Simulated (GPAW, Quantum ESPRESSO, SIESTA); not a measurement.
## zincblende GaP: electronic free energy of the static lattice less the lowest against volume, fitted and tested on a withheld row

System: zincblende GaP, 1 Ga and 1 P in the cell, space group F-43m.

Method: Kohn-Sham DFT, PBE, GBRV 1.5 ultrasoft pseudopotentials, plane waves (Quantum ESPRESSO 7.5). Settings shared by all rows: setting pp gbrv-pbe-1.5, setting xc PBE, setting ecut 45, setting ecutrho 270, setting stress on, setting alpha 0.7, setting mix plain, setting width 0.01, setting sym 1, setting ε 1.00e-8, setting k (7, 7, 7), 7×7×7 k-mesh.

Each row is one run; the cell is scaled evenly and the fractional positions agree within 0.0002.

Results; the value marked ? is withheld (times on 2 MPI ranks of Arm Neoverse N1, shared host):

| volume (Å³/atom) | electronic free energy of the static lattice less the lowest (meV/atom) | time |
| --- | --- | --- |
| 19.238 | 35.57 | 9.4 s |
| 19.656 | 18.95 | 9.2 s |
| 20.074 | 7.77 | 9.2 s |
| 20.492 | 1.64 | 9.4 s |
| 20.911 | 0.00 | 9.6 s |
| 21.329 | ? | 9.7 s |
| 21.747 | 8.02 | 9.7 s |
| 22.165 | 17.04 | 14 s |
| 22.583 | 28.84 | 14 s |

Q: What electronic free energy of the static lattice less the lowest should the row at volume = 21.329 Å³/atom hold? Fit a suitable law to the other rows.

**Law.** Energy against volume follows the Birch–Murnaghan form, which is a polynomial in the Eulerian strain: third order, a cubic in t = (V/20.911)^(−2/3) − 1. In symbols, E = c0 + c1 t + c2 t² + c3 t³, with electronic free energy of the static lattice less the lowest in meV/atom.

**Fit.** Least squares on 8 rows gives c0 = -0.040755, c1 = -27.1857, c2 = 11183.2 and c3 = 3371.9.

| volume (Å³/atom) | t | computed | fit | computed − fit |
| --- | --- | --- | --- | --- |
| 19.238 | 0.057166 | 35.57 | 35.581 | -0.011 |
| 19.656 | 0.042125 | 18.95 | 18.911 | 0.039 |
| 20.074 | 0.027607 | 7.77 | 7.803 | -0.033 |
| 20.492 | 0.013585 | 1.64 | 1.662 | -0.022 |
| 20.911 | 0 | 0.00 | -0.041 | 0.041 |
| 21.747 | -0.025795 | 8.02 | 8.044 | -0.024 |
| 22.165 | -0.038082 | 17.04 | 17.027 | 0.013 |
| 22.583 | -0.049989 | 28.84 | 28.842 | -0.002 |

The slope vanishes at t = 0.001215, so the minimum lies at V = 20.911 × (1 + t)^(−3/2) = 20.87 Å³/atom. There B = V d²E/dV² = (4/9)(1 + t)² (d²E/dt²) / V = 76.6 GPa.

**Prediction.** At volume = 21.329 Å³/atom, t = -0.013108, so the law predicts 2.230 meV/atom. The computed value is 2.18 meV/atom, 0.050 below the prediction. The row lies between fitted rows, so this is an interpolation. The miss is 1.9 times the rms residual of the fit, 0.027.

[Hosts, paths, dates, database ids (printed as entryN), source tags and the programs' standing remarks are cut or masked in the printed files.]
